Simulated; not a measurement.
# Si_i (4-fold void) (+3) in a 54-atom cell of SiC (F-43m)

How does the lattice of SiC (F-43m) respond to Si_i (4-fold void) at charge +3, and which states lie at the filling edge? The model is a cell of 54 host atoms with 1 Si put in.

Main program and level: unnamed code; plane-wave PAW DFT, r2SCAN, HSE06 and PBE0; relaxation and single points of a defect supercell at fixed charge in a uniform background.

Report form: the programs' logs are mostly left out.

In doubt: a hybrid run on one k-point (step 3), which bears on gaps, levels and energies; the hybrid run may have settled on a false gap or state (step 5), so the values of those runs are not to be relied on.

## Step 1: Starting point

The cell holds 55 atoms: 28 Si and 27 C. Its edges and angles: a = 9.242 Å, b = 9.242 Å, c = 9.242 Å, α = 60.0°, β = 60.0°, γ = 60.0°. It derives from SiC (space group F-43m). Nearest the centre at fractional (0.250, 0.917, 0.250): Si55 at 0.00 Å, Si21 at 1.89 Å, Si3 at 1.89 Å, Si19 at 1.89 Å, Si33 at 1.89 Å, C4 at 2.18 Å, C20 at 2.18 Å, C2 at 2.18 Å. The cell carries charge +3.

Structure file:

```xyz
55
Lattice="0.0000 6.5349 6.5349 6.5349 0.0000 6.5349 6.5349 6.5349 0.0000" Properties=species:S:1:pos:R:3 pbc="T T T"
Si    0.0000    0.0000    0.0000
C     1.0891    1.0891    1.0891
Si    2.1783    2.1783    0.0000
C     3.2674    3.2674    1.0891
Si    4.3566    4.3566    0.0000
C     5.4457    5.4457    1.0891
Si    2.1783    0.0000    2.1783
C     3.2674    1.0891    3.2674
Si    4.3566    2.1783    2.1783
C     5.4457    3.2674    3.2674
Si    6.5349    4.3566    2.1783
C     7.6240    5.4457    3.2674
Si    4.3566    0.0000    4.3566
C     5.4457    1.0891    5.4457
Si    6.5349    2.1783    4.3566
C     7.6240    3.2674    5.4457
Si    8.7132    4.3566    4.3566
C     9.8023    5.4457    5.4457
Si    0.0000    2.1783    2.1783
C     1.0891    3.2674    3.2674
Si    2.1783    4.3566    2.1783
C     3.2674    5.4457    3.2674
Si    4.3566    6.5349    2.1783
C     5.4457    7.6240    3.2674
Si    2.1783    2.1783    4.3566
C     3.2674    3.2674    5.4457
Si    4.3566    4.3566    4.3566
C     5.4457    5.4457    5.4457
Si    6.5349    6.5349    4.3566
C     7.6240    7.6240    5.4457
Si    4.3566    2.1783    6.5349
C     5.4457    3.2674    7.6240
Si    6.5349    4.3566    6.5349
C     7.6240    5.4457    7.6240
Si    8.7132    6.5349    6.5349
C     9.8023    7.6240    7.6240
Si    0.0000    4.3566    4.3566
C     1.0891    5.4457    5.4457
Si    2.1783    6.5349    4.3566
C     3.2674    7.6240    5.4457
Si    4.3566    8.7132    4.3566
C     5.4457    9.8023    5.4457
Si    2.1783    4.3566    6.5349
C     3.2674    5.4457    7.6240
Si    4.3566    6.5349    6.5349
C     5.4457    7.6240    7.6240
Si    6.5349    8.7132    6.5349
C     7.6240    9.8023    7.6240
Si    4.3566    4.3566    8.7132
C     5.4457    5.4457    9.8023
Si    6.5349    6.5349    8.7132
C     7.6240    7.6240    9.8023
Si    8.7132    8.7132    8.7132
C     9.8023    9.8023    9.8023
Si    7.6240    3.2674    7.6240
```

Screening for the image-charge correction: ε∞ = 7.06, ε0 = 10.43, computed on the host (DFPT, PBEsol, on the r2SCAN cell), and a cell off the functional's own equilibrium shifts the ionic part.

The cell's shortest repeat is 9.2 Å.

Spin is on, and the cell's moment is fixed at 1 μB.

## Step 2: Geometry, r2SCAN

Random displacements of about 0.05 Å break the site symmetry at the start, so that the relaxation can reach a distorted minimum if there is one. Forces are taken on a 2×2×2 shifted mesh. The cell holds 3 electrons fewer than the neutral one, with a uniform background that keeps it neutral on the whole. The electron count is odd, so at least one spin is unpaired; this run locks the moment at 1 μB.

Input file qp3_M1.relax/input.yaml:

```yaml
crystal:
  lattice:
    - [0.0, 2.17829624, 2.17829624]
    - [2.17829624, 0.0, 2.17829624]
    - [2.17829624, 2.17829624, 0.0]
  atoms:
    - { symbol: Si, position: [0.0, 0.0, 0.0] }
    - { symbol: C, position: [0.25, 0.25, 0.25] }
  supercell: [3, 3, 3]
  defects: [{ interstitial: { symbol: Si, position: [0.25, 0.916667, 0.25] } }]
total_charge: 3
basis:
  ecutwfc: 500
  xc_grid: 2
hamiltonian:
  xc: r2scan
  pseudopotentials: { kind: paw, paw: { folder: soft_1 } }
kpoints:
  mp_grid: { grid: [2, 2, 2], shift: [0.5, 0.5, 0.5] }
magnetization:
  spin_polarized: true
  initial_magnetization: 1
  spin_locking: { lock_magnetization: hard }
scf:
  occupations: { method: fixed }
  max_iter: 60
output:
  forces: true
  charged_corrections:
    epsilon: 7.06
    static_epsilon: 10.43
    defect_position: [0.25, 0.916667, 0.25]
relax:
  f_tol: 0.02
  max_steps: 60
  random_displacement: { amplitude: 0.05, seed: 4356 }
checkpoint:
  write: "../qp3_M1.relax.run"
  compress: false
  write_wavefunctions: true
  write_every: 100000
```

Started as:

```sh
dft run input.yaml --threads 8 --pin off --max-ram 18841MiB --backend cpu --events-out ev --progress --plain --runs-dir out
```

The job ended after 6.2 min (8 threads of Arm Neoverse V2, shared host; peak memory 5 GiB; 48 min of CPU time).

The steps of the relaxation:

| step | energy less that of the first step (eV) | largest force component (eV/Å) |
| --- | --- | --- |
| 1 | 0.0000 | 9.9176 |
| 2 | -7.3410 | 3.2409 |
| 3 | -8.4719 | 0.8624 |
| 4 | -8.6162 | 0.2987 |
| 5 | -8.5793 | 1.7289 |
| 6 | -8.6693 | 0.7844 |
| 7 | -8.7332 | 1.0746 |
| 8 | -8.8552 | 1.1401 |
| 9 | -9.0666 | 0.7714 |
| 10 | -9.3839 | 0.9860 |
| 11 | -9.6745 | 1.4674 |
| 12 | -10.1820 | 1.8146 |
| 13 | -10.9156 | 1.2354 |
| 14 | -11.4153 | 0.1635 |
| 15 | -11.4157 | 0.1933 |
| 16 | -11.4187 | 0.0719 |
| 17 | -11.4193 | 0.0405 |
| 18 | -11.4196 | 0.0037 |

Relaxation step 5 was tried and not accepted.

The atoms that moved most (Å, from the sites as typed, ahead of the random displacement, the mean shift of all atoms taken out):

| atom | dx | dy | dz | length |
| --- | --- | --- | --- | --- |
| Si55 | -1.068 | -1.068 | -1.068 | 1.850 |
| Si19 | 0.020 | 0.020 | 0.212 | 0.213 |
| Si3 | 0.212 | 0.020 | 0.020 | 0.213 |
| Si33 | 0.020 | 0.212 | 0.020 | 0.213 |
| Si1 | 0.026 | -0.178 | 0.026 | 0.182 |
| Si15 | 0.026 | 0.026 | -0.178 | 0.182 |
| Si31 | -0.178 | 0.026 | 0.026 | 0.182 |
| C14 | 0.052 | 0.053 | 0.052 | 0.091 |

The largest force component ends at 0.0037 eV/Å, within the tolerance of 0.02 eV/Å. The energy fell by 11.42 eV, counted from the randomly displaced start.

Neighbours of Si55 at the end:

| atom | distance (Å) |
| --- | --- |
| C14 | 1.832 |
| C2 | 1.836 |
| C16 | 1.836 |
| C32 | 1.836 |
| Si3 | 2.369 |
| Si19 | 2.369 |
| Si33 | 2.369 |
| Si1 | 2.378 |
| Si15 | 2.378 |
| Si31 | 2.378 |

Among the atoms that came to bonding distance: Si55–Si1 2.38 Å (from 3.61); Si55–C14 1.83 Å (from 3.77); Si55–Si15 2.38 Å (from 3.61).

## Step 3: Relaxing the atoms, HSE06

A change of functional changes the forces, most of all where a carrier localises, so the structure is relaxed again under HSE06.

The sampling is now one point at (¼, ¼, ¼).

Input file qp3_M1.hrelax/input.yaml:

```yaml
crystal:
  checkpoint: "../qp3_M1.relax.run"
  host: checkpoint
total_charge: 3
basis:
  ecutwfc: 420
  xc_grid: 2
hamiltonian:
  xc: hse06
  pseudopotentials: { kind: paw, paw: { folder: soft_1 } }
kpoints:
  mp_grid: { grid: [1, 1, 1], shift: [0.25, 0.25, 0.25] }
magnetization:
  spin_polarized: true
  initial_magnetization: 1
  spin_locking: { lock_magnetization: hard }
scf:
  occupations: { method: fixed }
  max_iter: 60
output:
  forces: true
  charged_corrections:
    epsilon: 7.06
    static_epsilon: 10.43
    defect_position: [0.25, 0.916667, 0.25]
relax:
  f_tol: 0.03
  max_steps: 40
  escape_saddle: false
checkpoint:
  write: "../qp3_M1.hrelax.run"
  compress: false
  write_wavefunctions: true
  write_every: 100000
```

The job ended after 3.7 min (8 threads; peak memory 2 GiB; 27 min of CPU time).

The steps of the relaxation:

| step | energy less that of the first step (eV) | largest force component (eV/Å) |
| --- | --- | --- |
| 1 | 0.0000 | 0.5250 |
| 2 | -0.0427 | 0.2308 |
| 3 | -0.0589 | 0.0616 |
| 4 | -0.0606 | 0.0436 |
| 5 | -0.0613 | 0.0114 |

The atoms that moved most (Å):

| atom | dx | dy | dz | length |
| --- | --- | --- | --- | --- |
| Si13 | -0.016 | -0.016 | -0.016 | 0.027 |
| Si7 | 0.006 | -0.026 | 0.006 | 0.027 |
| Si17 | 0.006 | 0.006 | -0.026 | 0.027 |
| Si49 | -0.026 | 0.006 | 0.006 | 0.027 |
| Si19 | 0.007 | 0.007 | -0.017 | 0.019 |
| Si33 | 0.007 | -0.016 | 0.007 | 0.019 |
| Si3 | -0.017 | 0.007 | 0.007 | 0.019 |
| C2 | -0.006 | 0.012 | -0.006 | 0.015 |

The largest force component ends at 0.0114 eV/Å, within the tolerance of 0.03 eV/Å. The energy fell by 0.06 eV.

Neighbours of Si55 at the end:

| atom | distance (Å) |
| --- | --- |
| C32 | 1.821 |
| C16 | 1.821 |
| C2 | 1.821 |
| C14 | 1.826 |
| Si33 | 2.350 |
| Si19 | 2.350 |
| Si3 | 2.350 |
| Si31 | 2.373 |
| Si15 | 2.373 |
| Si1 | 2.373 |

## Step 4: Single point

Defect states can disperse in a cell of this size, so the energy is taken again at a 2×2×2 shifted mesh, on the relaxed structure. This run also reports how far each state near the gap is spread, and the spin density at the nuclei.

The sampling is now a 2×2×2 shifted mesh.

Input file qp3_M1.hyb/input.yaml:

```yaml
crystal:
  checkpoint: "../qp3_M1.hrelax.run"
  host: checkpoint
total_charge: 3
basis:
  ecutwfc: 420
  xc_grid: 2
hamiltonian:
  xc: hse06
  pseudopotentials: { kind: paw, paw: { folder: soft_1 } }
kpoints:
  mp_grid: { grid: [2, 2, 2], shift: [0.5, 0.5, 0.5] }
magnetization:
  spin_polarized: true
  initial_magnetization: 1
  spin_locking: { lock_magnetization: hard }
scf:
  occupations: { method: fixed }
  max_iter: 60
output:
  forces: true
  charged_corrections:
    epsilon: 7.06
    static_epsilon: 10.43
    defect_position: [0.25, 0.916667, 0.25]
  eigenvalues: true
  eigenstates: { localisation: true }
  populations: true
  efg: {}
  write_density: true
  write_potential: true
  volumetric_format: npy
checkpoint:
  read: "../qp3_M1.hrelax.run"
  write: "../qp3_M1.hyb.run"
  compress: false
  write_wavefunctions: false
  write_every: 100000
```

Wall time 2.3 min (8 threads); peak memory 4.7 GiB.

Under HSE06 at a 2×2×2 shifted mesh the largest force component on this structure is 0.59 eV/Å, so it isn't at rest in these settings.

States next to the filling edge at the first k-point, on the run's own zero (eigenstates.tsv). The participation number counts the atoms that a state is spread over, of 55; bands count from 0.

| spin | band | energy (eV) | occupation | participation | largest share on | share |
| --- | --- | --- | --- | --- | --- | --- |
| down | 102 | 8.267 | 1.00 | 35.7 | C30 | 0.04 |
| down | 103 | 8.411 | 1.00 | 28.8 | C48 | 0.09 |
| down | 104 | 8.435 | 1.00 | 37.9 | C48 | 0.06 |
| down | 105 | 8.435 | 1.00 | 37.9 | C48 | 0.06 |
| down | 106 | 8.999 | 1.00 | 31.9 | C30 | 0.07 |
| down | 107 | 8.999 | 1.00 | 31.9 | C42 | 0.07 |
| down | 108 | 12.130 | 0.00 | 30.6 | Si55 | 0.07 |
| down | 109 | 12.366 | 0.00 | 44.7 | Si55 | 0.05 |
| down | 110 | 12.366 | 0.00 | 44.7 | Si55 | 0.05 |
| down | 111 | 12.797 | 0.00 | 37.1 | Si55 | 0.08 |
| down | 112 | 13.181 | 0.00 | 44.7 | Si49 | 0.04 |
| up | 103 | 8.398 | 1.00 | 28.6 | C48 | 0.09 |
| up | 104 | 8.432 | 1.00 | 37.9 | C48 | 0.06 |
| up | 105 | 8.432 | 1.00 | 37.9 | C48 | 0.06 |
| up | 106 | 8.995 | 1.00 | 31.9 | C42 | 0.07 |
| up | 107 | 8.995 | 1.00 | 31.9 | C30 | 0.07 |
| up | 108 | 11.770 | 1.00 | 28.9 | Si55 | 0.07 |
| up | 109 | 12.201 | 0.00 | 44.4 | Si55 | 0.05 |
| up | 110 | 12.201 | 0.00 | 44.4 | Si55 | 0.05 |
| up | 111 | 12.618 | 0.00 | 37.0 | Si55 | 0.07 |
| up | 112 | 13.035 | 0.00 | 43.9 | Si49 | 0.05 |
| up | 113 | 13.035 | 0.00 | 43.9 | Si17 | 0.04 |

Valence electrons by atom (Löwdin), nearest atoms first, with the excess over far atoms of the same element, which can also hold differences between inequivalent host sites (the log counts sites from 0):

| atom | distance from the centre (Å) | electrons | excess |
| --- | --- | --- | --- |
| Si55 | 1.85 | 2.772 | -0.147 |
| Si21 | 1.93 | 2.914 | -0.006 |
| Si33 | 1.97 | 2.891 | -0.028 |
| Si3 | 1.98 | 2.891 | -0.028 |
| Si19 | 1.98 | 2.891 | -0.028 |
| C16 | 2.12 | 4.919 | -0.014 |
| C32 | 2.12 | 4.919 | -0.014 |
| C2 | 2.12 | 4.919 | -0.014 |

The largest moments in the atoms' spheres: Si55 0.02, Si49 0.01, Si17 0.01, Si7 0.01, C14 0.01, Si31 0.01 μB.

Contact couplings A = (2/3) μ0 ge μB gN μN ρs / (2S h), for each element's most abundant magnetic isotope:

| atom | isotope | distance from the centre (Å) | contact spin density (e/Å³) | A (MHz) |
| --- | --- | --- | --- | --- |
| Si55 | 29Si | 1.85 | 0.856 | -112.7 |
| C14 | 13C | 3.67 | 0.325 | 54.1 |
| C2 | 13C | 2.12 | 0.317 | 52.8 |
| C16 | 13C | 2.12 | 0.317 | 52.8 |
| C32 | 13C | 2.12 | 0.317 | 52.8 |
| Si7 | 29Si | 3.69 | 0.241 | -31.8 |
| Si17 | 29Si | 3.68 | 0.241 | -31.8 |
| Si49 | 29Si | 3.68 | 0.241 | -31.8 |
| C24 | 13C | 3.79 | 0.139 | 23.2 |
| C28 | 13C | 3.78 | 0.139 | 23.2 |

Spin density in the ac plane at fractional y = 0.917, through the centre.

Values in units of 1e-2 e/Å³, 13 rows by 16 columns, each cell a mean:
```
0.5 0.2 0.4 0.6 0.7 0.5 0.4 0.6 0.6 0.5 0.3 0.1 0.1 0.3 0.5 0.7
0.4 0.2 0.1 0.3 0.4 0.3 0.1 0.2 0.4 0.5 0.4 0.1 0.0 0.1 0.3 0.5
0.2 0.0 0.0 0.1 0.2 0.2 0.0 0.0 0.1 0.2 0.3 0.1 0.0 0.0 0.1 0.2
0.0 0.1 0.2 0.2 0.2 0.1 0.0 0.1 0.1 0.2 0.2 0.0 0.1 0.1 0.1 0.1
0.1 0.3 0.5 0.5 0.5 0.3 0.1 0.2 0.4 0.5 0.6 0.2 0.2 0.3 0.4 0.3
0.3 0.1 0.3 0.4 0.4 0.3 0.1 0.1 0.3 0.5 0.5 0.3 0.1 0.3 0.5 0.5
0.5 0.1 0.0 0.1 0.3 0.2 0.1 0.0 0.1 0.2 0.3 0.1 0.0 0.1 0.4 0.7
0.4 0.1 0.0 0.1 0.1 0.1 0.0 0.0 0.1 0.1 0.1 0.0 0.0 0.0 0.2 0.5
0.2 0.1 0.4 0.4 0.4 0.2 0.1 0.2 0.2 0.3 0.3 0.1 0.1 0.2 0.3 0.5
0.6 0.6 1.5 1.4 0.8 0.4 0.1 0.1 0.3 0.5 0.5 0.2 0.1 0.3 0.5 0.7
0.7 0.6 1.5 2.4 1.3 0.4 0.1 0.0 0.2 0.5 0.5 0.2 0.0 0.1 0.3 0.6
0.2 0.2 0.3 1.0 0.8 0.2 0.0 0.0 0.1 0.2 0.4 0.2 0.0 0.1 0.2 0.3
0.1 0.1 0.5 0.8 0.5 0.1 0.3 0.5 0.3 0.2 0.1 0.0 0.1 0.2 0.4 0.5
```
Columns run along a (9.2 Å), rows up along c (9.2 Å).

Valence density in the ac plane at fractional y = 0.917, through the centre. It is the smooth field of the valence electrons, not physical close to the nuclei.

Ten even steps from '0' (0.07 e/Å³) to '9' (0.55 e/Å³), each cell a mean:
```
56632101356531001467520012
23321000023321000134320000
11221000001221000012211000
11111111111111111111111111
32111123322111123322111223
65321134664211235664211246
98531125797421136896311247
89741013699631014798521125
57641001357531001467520002
23431000124421000134320000
11221000012221000012211000
11111111111111111111111111
32211123332111223322111233
65321134664311235654211246
98521125798421136896311136
89731013699631014798520024
68842001357531001466520002
36863100124421000134320001
25885200011211000012210000
25798531111111111111111011
46899864322111123322111123
77888887764211235664211235
99865567997421136897311246
89753234799631014798521125
```
Columns run along a (9.2 Å), rows up along c (9.2 Å).

Electrostatic potential energy in the ac plane at fractional y = 0.917, through the centre. With pseudopotentials it is smooth inside the atoms' cores, unlike the true potential.

Ten even steps from '_' (-18 eV) to '@' (13 eV), each cell a mean:
```
++==++##%%%%%%%%##**====**%%@@@@%%**----++%%@@@@%%##
%%####%%@@@@@@@@@@%%######%%@@@@@@%%%%####%%@@@@@@%%
@@@@@@@@@@@@@@@@@@@@@@@@@@@@@@@@@@@@@@@@@@@@@@@@@@@@
@@@@@@@@@@@@@@@@@@@@@@@@@@@@@@@@%%@@@@@@@@@@@@@@@@%%
##%%@@@@@@@@%%####%%@@@@@@@@@@%%####%%@@@@@@@@@@%%##
--++%%@@@@@@%%**--==**%%@@@@@@%%++--==##@@@@@@@@##==
__..++%%@@@@%%**..__::**@@@@@@%%==____--##@@@@@@##::
____::##@@@@@@##--____==##@@@@%%**::__..++%%@@@@%%++
++--==**%%@@@@%%##==::==##@@@@@@%%**==--**%%@@@@@@%%
%%####%%%%@@@@@@@@%%####%%@@@@@@@@%%%%####%%@@@@@@@@
@@@@@@@@@@@@@@@@@@@@@@@@@@@@@@@@@@@@@@@@@@@@@@@@@@@@
%%@@@@@@@@@@@@@@@@@@@@@@@@@@@@@@@@@@@@@@@@@@@@@@%%%%
##%%@@@@@@@@%%####%%@@@@@@@@@@%%####%%@@@@@@@@%%##**
--++%%@@@@@@%%**----**%%@@@@@@%%++--==##@@@@@@%%##==
..::**%%@@@@%%**..__::**%%@@@@%%==____--##@@@@@@##==
--::++##@@@@@@##--____==##@@@@%%**::__..**%%@@@@%%**
**++**##%%@@@@%%##==--++##@@@@@@%%**----**%%@@@@@@%%
##****##%%@@@@@@@@%%####%%@@@@@@@@%%%%####%%@@@@@@%%
##**====**%%@@@@@@@@@@@@@@@@@@@@@@@@@@@@@@@@@@@@@@%%
##++..__..++%%%%@@@@@@@@@@@@@@@@@@@@@@@@@@@@@@@@@@%%
##**::____::**####%%@@@@@@@@@@%%####%%@@@@@@@@@@%%%%
****++::__..++****++##%%@@@@@@%%++--++##@@@@@@%%##**
::==****++++****==::--**%%@@@@%%==____--##@@@@%%##==
..::++##########++::..==##%%@@%%**::____++%%@@@@##++
```
Columns run along a (9.2 Å; values clipped at the 3rd and 97th percentile), rows up along c (9.2 Å).

## Step 5: Single point on the relaxed structure, PBE0

PBE0 on the same structure is run to see how far the result rests on the functional.

qp3_M1.hyb2/input.yaml, as its differences from qp3_M1.hyb/input.yaml of step 4:

```diff
@@ -8,3 +8,3 @@
 hamiltonian:
-  xc: hse06
+  xc: pbe0
   pseudopotentials: { kind: paw, paw: { folder: soft_1 } }
@@ -26,11 +26,5 @@
   eigenvalues: true
-  eigenstates: { localisation: true }
-  populations: true
-  efg: {}
-  write_density: true
-  write_potential: true
-  volumetric_format: npy
 checkpoint:
   read: "../qp3_M1.hrelax.run"
-  write: "../qp3_M1.hyb.run"
+  write: "../qp3_M1.hyb2.run"
   compress: false
```

Wall time 2.2 min (8 threads); peak memory 4.6 GiB.

Under PBE0 at a 2×2×2 shifted mesh the largest force component on this structure is 0.57 eV/Å, so it isn't at rest in these settings. Filled and empty levels lie 0.49 eV apart.

The largest moments in the atoms' spheres: Si55 0.02, Si7 0.01, Si49 0.01, Si17 0.01, C14 0.01, Si1 0.01 μB.

## Step 6: What came out

| Item | Value |
| --- | --- |
| charge | +3 |
| total moment | 1.00 μB, locked in the input |
| energy gained in the first finished relaxation of this state as set up | 11.42 eV, from the start as set up |
| largest displacement from the places given at the start (HSE06) | 1.88 Å, counted against the far atoms |
| neighbours of Si55 (HSE06) | C 1.82, C 1.82, C 1.82, C 1.83, Si 2.35, Si 2.35, Si 2.35, Si 2.37, Si 2.37, Si 2.37 Å |
| states at the filling edge | highest filled above lowest empty |
| largest moment in an atom's sphere | 0.02 μB on Si55, 1.8 Å from the centre |
| largest moment in an atom's sphere | 0.02 μB on Si55, 1.8 Å from the centre |

**Reading.** At charge +3 the cell relaxes by 11.42 eV from its start (a figure that depends in part on that start) in its first finished relaxation; after the last one (HSE06) atoms stand up to 1.88 Å from the places given at the start. The energy fell by 11.420 eV from the randomly displaced start; against the sites as typed, Si55 ends farthest off, by 1.85 Å, once the mean shift is taken out. Si55 ends 1.85 Å from where it was put, so the defect's name tells the start alone. Under HSE06, first to last step the energy falls by 0.061 eV; the largest move, 0.027 Å, is that of Si13 and 3 other atoms alike. Under HSE06 at a 2×2×2 shifted mesh the largest force component on this structure is 0.59 eV/Å, so it isn't at rest in these settings. Under HSE06 at a 2×2×2 shifted mesh, the highest filled level lies above the lowest empty one, over k-points or spin channels, which fixed occupations don't describe. What this leaves open: the structures are those of HSE06; force components of up to 0.57 eV/Å remain in a run at the final settings.

[Logs are printed without paths, hosts, clocks, repeated set-up lines and the standing remarks that a program may print on its own settings, such as how far it seeks lower states.]

[Hosts, paths, dates, database ids (printed as entryN), source tags and the programs' standing remarks are cut or masked in the printed files.]

[A defect's name tells the site on which it was built; relaxed atoms can leave that site.]

[For some hosts the program warned that the k-mesh of the response run may be too coarse for force constants and the static dielectric constant; such warnings are not shown here.]
